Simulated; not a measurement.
**1T-HfO2 on Mg(0001): work function and capacitance**

Wanted: Δφ, ε and EOT of 1T-HfO2 on Mg(0001).

Main program and level: unnamed code; plane-wave DFT, PBE, built-in PAW, in the first sound run; inputs show where later runs differ.

Most raw output is cut from this account.

## 1. The starting structure

The cell holds 4 atoms: 4 Mg. Cell: a = 3.240 Å, b = 3.240 Å, c = 25.762 Å, α = 90.0°, β = 90.0°, γ = 120.0°. Vacuum lies along c.

## 2. The bare metal

The metal alone, strained to the film's lattice, gives the work function from which the change is counted. The dipole correction removes the false field that a one-sided slab makes across the periodic vacuum, so each face gets a flat vacuum level of its own.

input.yaml reads:

```yaml
crystal:
  lattice:
    - [3.24, 0.0, 0.0]
    - [-1.62, 2.8059223083, 0.0]
    - [0.0, 0.0, 25.7615835016]
  atoms:
    - { symbol: Mg, position: [0.33333333, 0.66666667, 0.3493574065] }
    - { symbol: Mg, position: [0.0, 0.0, 0.4497858022] }
    - { symbol: Mg, position: [0.33333333, 0.66666667, 0.5502141978] }
    - { symbol: Mg, position: [0.0, 0.0, 0.6506425935] }
kpoints:
  mp_grid: { grid: [12, 12, 1] }
hamiltonian:
  xc: pbe
scf:
  occupations: { method: fermi_dirac, width: 0.1 }
  convergence: { dr2_threshold: 1.0e-09 }
efield:
  axis: 3
  dipole_correction: true
  ramp_position: 0.97
  ramp_width: 0.06
relax:
  f_tol: 0.01
  max_steps: 90
  constraints: [{ sites: [0, 1] }]
output:
  write_potential: true
  write_density: true
  volumetric_format: npy
```

On the command line:

```console
dft run input.yaml --threads 4 --pin off --max-ram 6144MiB --backend cpu --events-out ev --progress --plain --runs-dir out
```

Wall time 4 s (4 threads of Arm Neoverse V2, shared host); peak memory 0.51 GiB; 15 s of CPU time.

Step by step:

| step | energy less that of the first step (eV) | largest force component (eV/Å) |
| --- | --- | --- |
| 1 | 0.0000 | 0.0437 |
| 2 | -0.0007 | 0.0161 |
| 3 | -0.0008 | 0.0008 |

The run keeps the 6 symmetry operations that it works with, so distortions that break them were not tested.

The atoms that moved most (Å):

```csv
atom,dx,dy,dz,length
Mg4,0.000,0.000,0.045,0.045
Mg3,0.000,0.000,0.009,0.009
```

Numbers from this step:

| Property | Result |
| --- | --- |
| energy at zero smearing | -7694.5499 eV |
| work function, upper face | 3.778 eV |
| dipole along the normal | 2.28e-4 e·Å |

Running mean over 2.587 and then 5.419 Å of the planar mean; the ramp of the sawtooth is left out. The electron's electrostatic potential energy less the Fermi level by z:

z (Å), electron's electrostatic potential energy less the Fermi level (eV) and a bar from the least value:
```
        4       3.73 ##############################
        5       3.36 #############################
        6       2.18 ########################
        7       0.75 ##################
        8      -0.67 #############
        9      -2.07 #######
       10      -3.33 ##
       11      -3.89 
       12      -3.93 
       13      -3.89 
       14      -3.89 
       15      -3.81 
       16      -3.07 ###
       17      -1.77 ########
       18      -0.37 ##############
       19       1.03 ###################
       20       2.45 #########################
       21       3.48 #############################
       22       3.74 ##############################
```

The relaxation took 3 steps and lowered the energy by 8.3e-4 eV; the largest force on the free atoms ends at 7.6e-4 eV/Å.

The work function of the upper face is 3.78 eV.

## 3. Film on the metal, relaxed, 7 atoms, units 1

System of this step: 1 unit of 1T-HfO2 on Mg(0001). The cell holds 7 atoms: 4 Mg, 2 O and 1 Hf. Its edges and angles: a = 3.240 Å, b = 3.240 Å, c = 31.380 Å, α = 90.0°, β = 90.0°, γ = 120.0°. Regions: metal, 4 atoms (4 Mg); film, 3 atoms (2 O and 1 Hf). Vacuum lies along c.

The structure is relaxed first, because levels and dipoles at a surface follow the positions of the outer atoms.

input.yaml, the sections that differ from step 2:

```yaml
crystal:
  lattice:
    - [3.24, 0.0, 0.0]
    - [-1.62, 2.8059223083, 0.0]
    - [0.0, 0.0, 31.3801743774]
  atoms:
    - { symbol: Mg, position: [0.33333333, 0.66666667, 0.2868052896] }
    - { symbol: Mg, position: [0.0, 0.0, 0.3692520749] }
    - { symbol: Mg, position: [0.33333333, 0.66666667, 0.4516988603] }
    - { symbol: Mg, position: [0.0, 0.0, 0.5341456456] }
    - { symbol: O, position: [0.0, 0.0, 0.6329341342] }
    - { symbol: Hf, position: [0.33333333, 0.66666667, 0.6730644223] }
    - { symbol: O, position: [0.66666666, 0.33333334, 0.7131947104] }
# kpoints, hamiltonian, scf, efield, relax, output: as in step 2
```

Wall time 62 s (4 threads); peak memory 0.76 GiB.

Step by step:

| step | energy less that of the first step (eV) | largest force component (eV/Å) |
| --- | --- | --- |
| 1 | 0.0000 | 3.9921 |
| 2 | -0.9064 | 1.6953 |
| 3 | -1.0773 | 0.2929 |
| 4 | -1.0808 | 0.0280 |
| 5 | -1.0811 | 0.0255 |
| 6 | -1.0829 | 0.1571 |
| 7 | -1.0870 | 0.2454 |
| 8 | -1.0980 | 0.2455 |
| 9 | -1.1167 | 0.2460 |
| 10 | -1.1307 | 0.2388 |
| 11 | -1.1360 | 0.0597 |
| 12 | -1.1379 | 0.0193 |
| 13 | -1.1379 | 0.0078 |

The run keeps the 6 symmetry operations that it works with, so distortions that break them were not tested.

The atoms that moved most (Å):

| atom | dx | dy | dz | length |
| --- | --- | --- | --- | --- |
| O7 | 0.000 | 0.000 | -1.437 | 1.437 |
| Hf6 | 0.000 | 0.000 | -1.142 | 1.142 |
| O5 | 0.000 | 0.000 | -0.926 | 0.926 |
| Mg4 | 0.000 | 0.000 | -0.030 | 0.030 |
| Mg3 | 0.000 | 0.000 | -0.013 | 0.013 |

Numbers from this step:

| Quantity | Value |
| --- | --- |
| energy at zero smearing | -24555.6051 eV |
| work function, upper face | 3.386 eV |
| work function, lower face | 3.721 eV |
| dipole along the normal | 0.01683 e·Å |
| step between the vacuum levels | -0.3350 eV |

Running mean over 2.587 and then 5.419 Å of the planar mean; the ramp of the sawtooth is left out. The electron's electrostatic potential energy less the Fermi level by z:

```
z (Å)  electron's electrostatic potential energy less the Fermi level (eV)
    4                                                                 3.66
    5                                                                 3.30
    6                                                                 2.13
    7                                                                0.708
    8                                                               -0.710
    9                                                                -2.11
   10                                                                -3.36
   11                                                                -3.94
   12                                                                -3.98
   13                                                                -3.98
   14                                                                -4.00
   15                                                                -4.07
   16                                                                -4.34
   17                                                                -5.41
   18                                                                -6.85
   19                                                                -7.22
   20                                                                -6.34
   21                                                                -4.85
   22                                                                -2.84
   23                                                             -0.00120
   24                                                                 2.28
   25                                                                 3.26
   26                                                                 3.38
   27                                                                 3.39
   28                                                                 3.39
```

The relaxation took 13 steps and lowered the energy by 1.1 eV; the largest force on the free atoms ends at 0.0078 eV/Å.

The work function is now 3.39 eV, -0.39 eV from the bare metal.

## 4. Single point, 7 atoms, units 1, field 0.1 V/Å

A sawtooth potential applies the field, turning back in the middle of the vacuum. With the dipole correction the typed value is the field outside the slab. The induced dipole is small, so the SCF threshold is tight.

input.yaml reads:

```yaml
crystal:
  lattice:
    - [3.24, 0.0, 0.0]
    - [-1.62, 2.8059223083, 0.0]
    - [0.0, 0.0, 31.3801743774]
  atoms:
    - { symbol: Mg, position: [0.3333333333, 0.6666666667, 0.2868052896] }
    - { symbol: Mg, position: [0.0, 0.0, 0.3692520749] }
    - { symbol: Mg, position: [0.3333333333, 0.6666666667, 0.451271916] }
    - { symbol: Mg, position: [0.0, 0.0, 0.5331954945] }
    - { symbol: O, position: [0.0, 0.0, 0.6034314439] }
    - { symbol: Hf, position: [0.3333333333, 0.6666666667, 0.6366794574] }
    - { symbol: O, position: [0.6666666667, 0.3333333333, 0.6674030713] }
kpoints:
  mp_grid: { grid: [12, 12, 1] }
hamiltonian:
  xc: pbe
scf:
  occupations: { method: fermi_dirac, width: 0.1 }
  convergence: { dr2_threshold: 1.0e-10 }
efield:
  axis: 3
  dipole_correction: true
  ramp_position: 0.97
  ramp_width: 0.06
  amplitude: 0.1
output:
  write_potential: true
  write_density: true
  volumetric_format: npy
```

Elapsed: 8.4 s, on 4 threads; peak memory 0.75 GiB; 33 s of CPU time.

This step gave:

```
energy at zero smearing : -24555.6108 eV
dipole along the normal : 0.08967 e·Å
```

The dipole is 0.0897 e·Å.

## 5. Atoms held, 7 atoms, units 1, field -0.1 V/Å

input.yaml, as its differences from that of step 4:

```diff
@@ -25,3 +25,3 @@
   ramp_width: 0.06
-  amplitude: 0.1
+  amplitude: -0.1
 output:
```

The job ended after 8.4 s (4 threads; peak memory 0.74 GiB; 32 s of CPU time).

Numbers from this step:

- energy at zero smearing: -24555.6067 eV
- dipole along the normal: -0.05587 e·Å

The dipole is -0.0559 e·Å.

## 6. Response with the atoms held, 7 atoms, units 1

This step: plane-wave DFT, PBE, built-in PAW; a film on a metal in a field, atoms held.

The two fields give this film's response with the atoms held: the electronic part.

This step gave:

- equivalent conductor thickness p/(ε₀AE): 14.48 Å
- distance between the outer atoms: 11.94 Å
- vacuum-equivalent thickness: -0.5757 Å
- film thickness: 4.211 Å

Local field over the applied field, running mean. From the potentials at -0.1 and 0.1 V/Å; running mean over 2.587 and then 5.419 Å. The local field over applied field by z:

```csv
z (Å),local field over applied field
5,0.849
6,0.692
7,0.508
8,0.328
9,0.166
10,0.0523
11,0.00507
12,-0.00106
13,8.2e-4
14,-2.5e-4
15,-0.00234
16,-0.00376
17,0.00109
18,0.0258
19,0.0985
20,0.234
21,0.410
22,0.591
23,0.762
24,0.897
25,0.969
```

Electrons, planar mean, per unit field. Table of induced electron density by z:

z (Å), induced electron density (e/Å³ per V/Å) and a bar from the least value:
```
      4.5    0.00007 ################
      5.0    0.00017 ################
      5.5    0.00037 #################
      6.0    0.00078 ###################
      6.5    0.00154 ######################
      7.0    0.00262 ###########################
      7.5    0.00331 ##############################
      8.0    0.00260 ###########################
      8.5    0.00048 ##################
      9.0   -0.00077 ############
      9.5   -0.00057 #############
     10.0    0.00018 ################
     10.5    0.00041 #################
     11.0    0.00005 ################
     11.5   -0.00023 ###############
     12.0   -0.00014 ###############
     12.5    0.00010 ################
     13.0    0.00011 ################
     13.5   -0.00003 ###############
     14.0   -0.00007 ###############
     14.5    0.00002 ################
     15.0    0.00005 ################
     15.5   -0.00004 ###############
     16.0   -0.00008 ###############
     16.5    0.00006 ################
     17.0    0.00021 ################
     17.5    0.00018 ################
     18.0   -0.00001 ###############
     18.5   -0.00024 ##############
     19.0   -0.00070 ############
     19.5   -0.00003 ###############
     20.0   -0.00002 ###############
     20.5   -0.00090 ############
     21.0   -0.00186 #######
     21.5   -0.00356 
     22.0   -0.00252 #####
     22.5   -0.00103 ###########
     23.0   -0.00036 ##############
     23.5   -0.00011 ###############
     24.0   -0.00003 ###############
     24.5   -0.00001 ################
     25.0    0.00000 ################
     25.5    0.00000 ################
```

By hand: between -0.1 and 0.1 V/Å the dipole changes by 0.1455 e·Å, a slope of 0.7277 e·Å²/V. A perfect conductor of thickness t has p = ε₀AEt, so t = 180.95 × 0.7277 / 9.091 = 14.48 Å (e/ε₀ = 180.95 V·Å, A in Å²).

From the metal's top layer to the film's top atom it is 4.2 Å, gap included. Seen from far outside, the potential is that of a bare conductor whose surface lies 0.58 Å over the top atom: the vacuum-equivalent thickness, -0.58 Å.

## 7. Film on the metal, relaxed, 10 atoms, units 2

This step: plane-wave DFT, PBE, built-in PAW.

System of this step: 2 units of 1T-HfO2 on Mg(0001). The cell holds 10 atoms: 4 Mg, 4 O and 2 Hf. Its edges and angles: a = 3.240 Å, b = 3.240 Å, c = 36.799 Å, α = 90.0°, β = 90.0°, γ = 120.0°. Regions: metal, 4 atoms (4 Mg); film, 6 atoms (4 O and 2 Hf). Vacuum lies along c.

The next thickness, treated alike, to see whether the work function has settled and what the added layers screen.

input.yaml reads:

```yaml
crystal:
  lattice:
    - [3.24, 0.0, 0.0]
    - [-1.62, 2.8059223083, 0.0]
    - [0.0, 0.0, 36.7987652533]
  atoms:
    - { symbol: Mg, position: [0.33333333, 0.66666667, 0.2445734235] }
    - { symbol: Mg, position: [0.0, 0.0, 0.3148799809] }
    - { symbol: Mg, position: [0.33333333, 0.66666667, 0.3851865383] }
    - { symbol: Mg, position: [0.0, 0.0, 0.4554930957] }
    - { symbol: O, position: [0.0, 0.0, 0.5397350527] }
    - { symbol: Hf, position: [0.33333333, 0.66666667, 0.5739561856] }
    - { symbol: O, position: [0.66666666, 0.33333334, 0.6081773185] }
    - { symbol: O, position: [0.0, 0.0, 0.6869843106] }
    - { symbol: Hf, position: [0.33333333, 0.66666667, 0.7212054435] }
    - { symbol: O, position: [0.66666666, 0.33333334, 0.7554265765] }
kpoints:
  mp_grid: { grid: [12, 12, 1] }
hamiltonian:
  xc: pbe
scf:
  occupations: { method: fermi_dirac, width: 0.1 }
  convergence: { dr2_threshold: 1.0e-09 }
efield:
  axis: 3
  dipole_correction: true
  ramp_position: 0.97
  ramp_width: 0.06
relax:
  f_tol: 0.01
  max_steps: 90
  constraints: [{ sites: [0, 1] }]
output:
  dos: { projected: true, e_range: [-8, 6] }
  bader: true
  write_potential: true
  write_density: true
  volumetric_format: npy
  elf: true
```

Wall time 4.2 min (4 threads); peak memory 1.1 GiB.

Relaxation path (22 of 23):

| step | energy less that of the first step (eV) | largest force component (eV/Å) |
| --- | --- | --- |
| 1 | 0.0000 | 4.0470 |
| 2 | -1.9894 | 1.7684 |
| 3 | -2.3130 | 0.2721 |
| 4 | -2.3179 | 0.0514 |
| 5 | -2.3187 | 0.0273 |
| 6 | -2.3206 | 0.1173 |
| 7 | -2.3254 | 0.1262 |
| 8 | -2.3366 | 0.1596 |
| 9 | -2.3551 | 0.2102 |
| 10 | -2.3666 | 0.1938 |
| 11 | -2.3710 | 0.0514 |
| 13 | -2.3730 | 0.0169 |
| 14 | -2.3731 | 0.0051 |
| 15 | -2.3731 | 0.0063 |
| 16 | -2.3732 | 0.0167 |
| 17 | -2.3736 | 0.0333 |
| 18 | -2.3743 | 0.0278 |
| 19 | -2.3748 | 0.0239 |
| 20 | -2.3754 | 0.0110 |
| 21 | -2.3756 | 0.0015 |
| 22 | -2.3755 | 0.0223 |
| 23 | -2.3756 | 0.0018 |

Relaxation step 22 was tried and not accepted.

Forces are held to the 6 operations that the run works with; a distortion that breaks them can't arise in this run.

The atoms that moved most (Å):

```csv
atom,dx,dy,dz,length
O7,0.000,0.000,-1.433,1.433
O10,0.000,0.000,-1.209,1.209
Hf6,0.000,0.000,-1.135,1.135
Hf9,0.000,0.000,-0.925,0.925
O5,0.000,0.000,-0.919,0.919
O8,0.000,0.000,-0.643,0.643
Mg4,0.000,0.000,-0.028,0.028
Mg3,0.000,0.000,-0.011,0.011
```

Numbers from this step:

- energy at zero smearing: -41416.6032 eV
- work function, upper face: 3.504 eV
- dipole along the normal: 0.01088 e·Å
- step between the vacuum levels: -0.2165 eV

The density of states has structure finer than the step of the table below, so its rows give means over 0.5 eV, whole bins alone (the curve runs from -8 to 2 eV). Peaks (eV: height): -6.53: 15.7, -5.82: 12.0, -5.75: 13.4, 0.60: 14.4, 0.77: 11.5, 1.51: 18.6, 1.72: 17.6.

Density of states against energy, zero at the Fermi level; means over each step:

energy (eV), density of states (states/eV a cell) and a bar from the least value:
```
     -7.5        7.1 ########################
     -7.0        6.9 #######################
     -6.5        5.0 ###############
     -6.0        5.7 ##################
     -5.5        8.6 ##############################
     -5.0        5.4 #################
     -4.5        3.8 ##########
     -4.0        1.3 
     -3.5        1.2 
     -3.0        1.2 
     -2.5        1.3 
     -2.0        1.8 ##
     -1.5        1.6 ##
     -1.0        1.8 ##
     -0.5        2.0 ###
      0.0        2.5 #####
      0.5        6.3 #####################
      1.0        6.9 #######################
      1.5        7.6 ##########################
```

Projected DOS per atom over height of the atomic layer and energy from the Fermi level. Layers: Mg Mg Mg Mg O Hf O O Hf O from below.

Ten even steps from '_' (0.00 states/eV) to '@' (2.90 states/eV), each cell a mean:
```
__________++__..%%..
__________##____==__
__________==____@@__
__________##____::__
__________..________
____________________
____________________
____________________
........____________
..__________________
..__________________
..__________________
..__________________
____________________
______________**__**
________==__**::__::
________==__++##..##
________--..**--..--
________==..++..__..
________--__..--::--
________**--====--==
________==::------==
```
Columns: height of the atomic layer (Å) from 9 to 26.6 (not evenly spaced); rows upwards: energy from the Fermi level (eV) from -7.95 to 1.95.

Valence density in the ca plane at fractional y = 0.000, with atoms of Mg and O within 0.2 Å of it. It is the smooth field of the valence electrons, not physical close to the nuclei.

Ten steps, logarithmic in the rise over the least value, from '0' (0 e/Å³) to '9' (23 e/Å³), each cell a mean:
```
00048851000000000378611366531000000000146652
00012310000000000123200134321110000000023431
00000000000000000000000011122211000000001122
00000000000000000000000000123322100000000123
00000000000000000000000001123221100000000122
00001100000000000011000122221111000000012222
00025631000000000156411245421000000000135542
00159961000000000489721467631000000000157752
```
Columns run along c (16.0 Å, from fractional 0.27 to 0.70 of the cell), rows up along a (3.2 Å). Atoms in or near the plane, at fractional coordinates: Mg at (0.31, 0.00), Mg at (0.45, 0.00), O at (0.51, 0.00), O at (0.67, 0.00).

Electrostatic potential energy in the ca plane at fractional y = 0.000, with atoms of Mg and O within 0.2 Å of it. With pseudopotentials it is smooth inside the atoms' cores, unlike the true potential.

Values in eV, 5 rows by 16 columns, each cell a mean:
```
  3 -28 -18   4   5   4 -21 -25  -6 -24   0   4   7   7 -15 -14
  4   0   1   4   0   4   1   0   4  -2  -7   2   7   7   4  -6
  4   4   4   3  -2   3   4   4   4  -5 -13   1   7   7   3 -11
  4  -5  -2   4   2   4  -3  -5   3  -4  -4   3   7   7   2  -5
  3 -35 -24   4   5   4 -28 -32 -11 -34   1   4   7   7 -23 -20
```
Columns run along c (16.0 Å, from fractional 0.27 to 0.70 of the cell; values clipped at the 3rd and 97th percentile), rows up along a (3.2 Å). Atoms in or near the plane, at fractional coordinates: Mg at (0.31, 0.00), Mg at (0.45, 0.00), O at (0.51, 0.00), O at (0.67, 0.00).

ELF in the ca plane at fractional y = 0.000, with atoms of Mg and O within 0.2 Å of it. It is the smooth field of the valence electrons, not physical close to the nuclei.

Values, 5 rows by 16 columns, each cell a mean:
```
0.43 0.25 0.21 0.56 0.65 0.49 0.22 0.22 0.59 0.71 0.22 0.07 0.01 0.25 0.76 0.63
0.46 0.26 0.31 0.44 0.20 0.43 0.32 0.21 0.24 0.31 0.13 0.36 0.10 0.07 0.41 0.22
0.42 0.54 0.52 0.34 0.06 0.36 0.60 0.52 0.10 0.10 0.21 0.51 0.17 0.01 0.08 0.15
0.47 0.17 0.21 0.50 0.35 0.47 0.21 0.13 0.36 0.48 0.12 0.26 0.06 0.12 0.60 0.34
0.41 0.28 0.23 0.56 0.69 0.49 0.24 0.25 0.63 0.65 0.27 0.04 0.01 0.28 0.72 0.66
```
Columns run along c (16.0 Å, from fractional 0.27 to 0.70 of the cell), rows up along a (3.2 Å). Atoms in or near the plane, at fractional coordinates: Mg at (0.31, 0.00), Mg at (0.45, 0.00), O at (0.51, 0.00), O at (0.67, 0.00).

The relaxation took 23 steps and lowered the energy by 2.4 eV; the largest force on the free atoms ends at 0.0018 eV/Å.

The work function is now 3.50 eV, -0.27 eV from the bare metal.

(Continued in part 2 of 2.)

[Logs are printed without paths, hosts, clocks, repeated set-up lines and the standing remarks that a program may print on its own settings, such as how far it seeks lower states.]

[Hosts, paths, dates, database ids (printed as entryN), source tags and the programs' standing remarks are cut or masked in the printed files.]

[Maps of the electrostatic potential energy from the program leave out the sawtooth potential of an applied field or a dipole correction, so their vacuum need not be flat; planar profiles and work functions include it.]
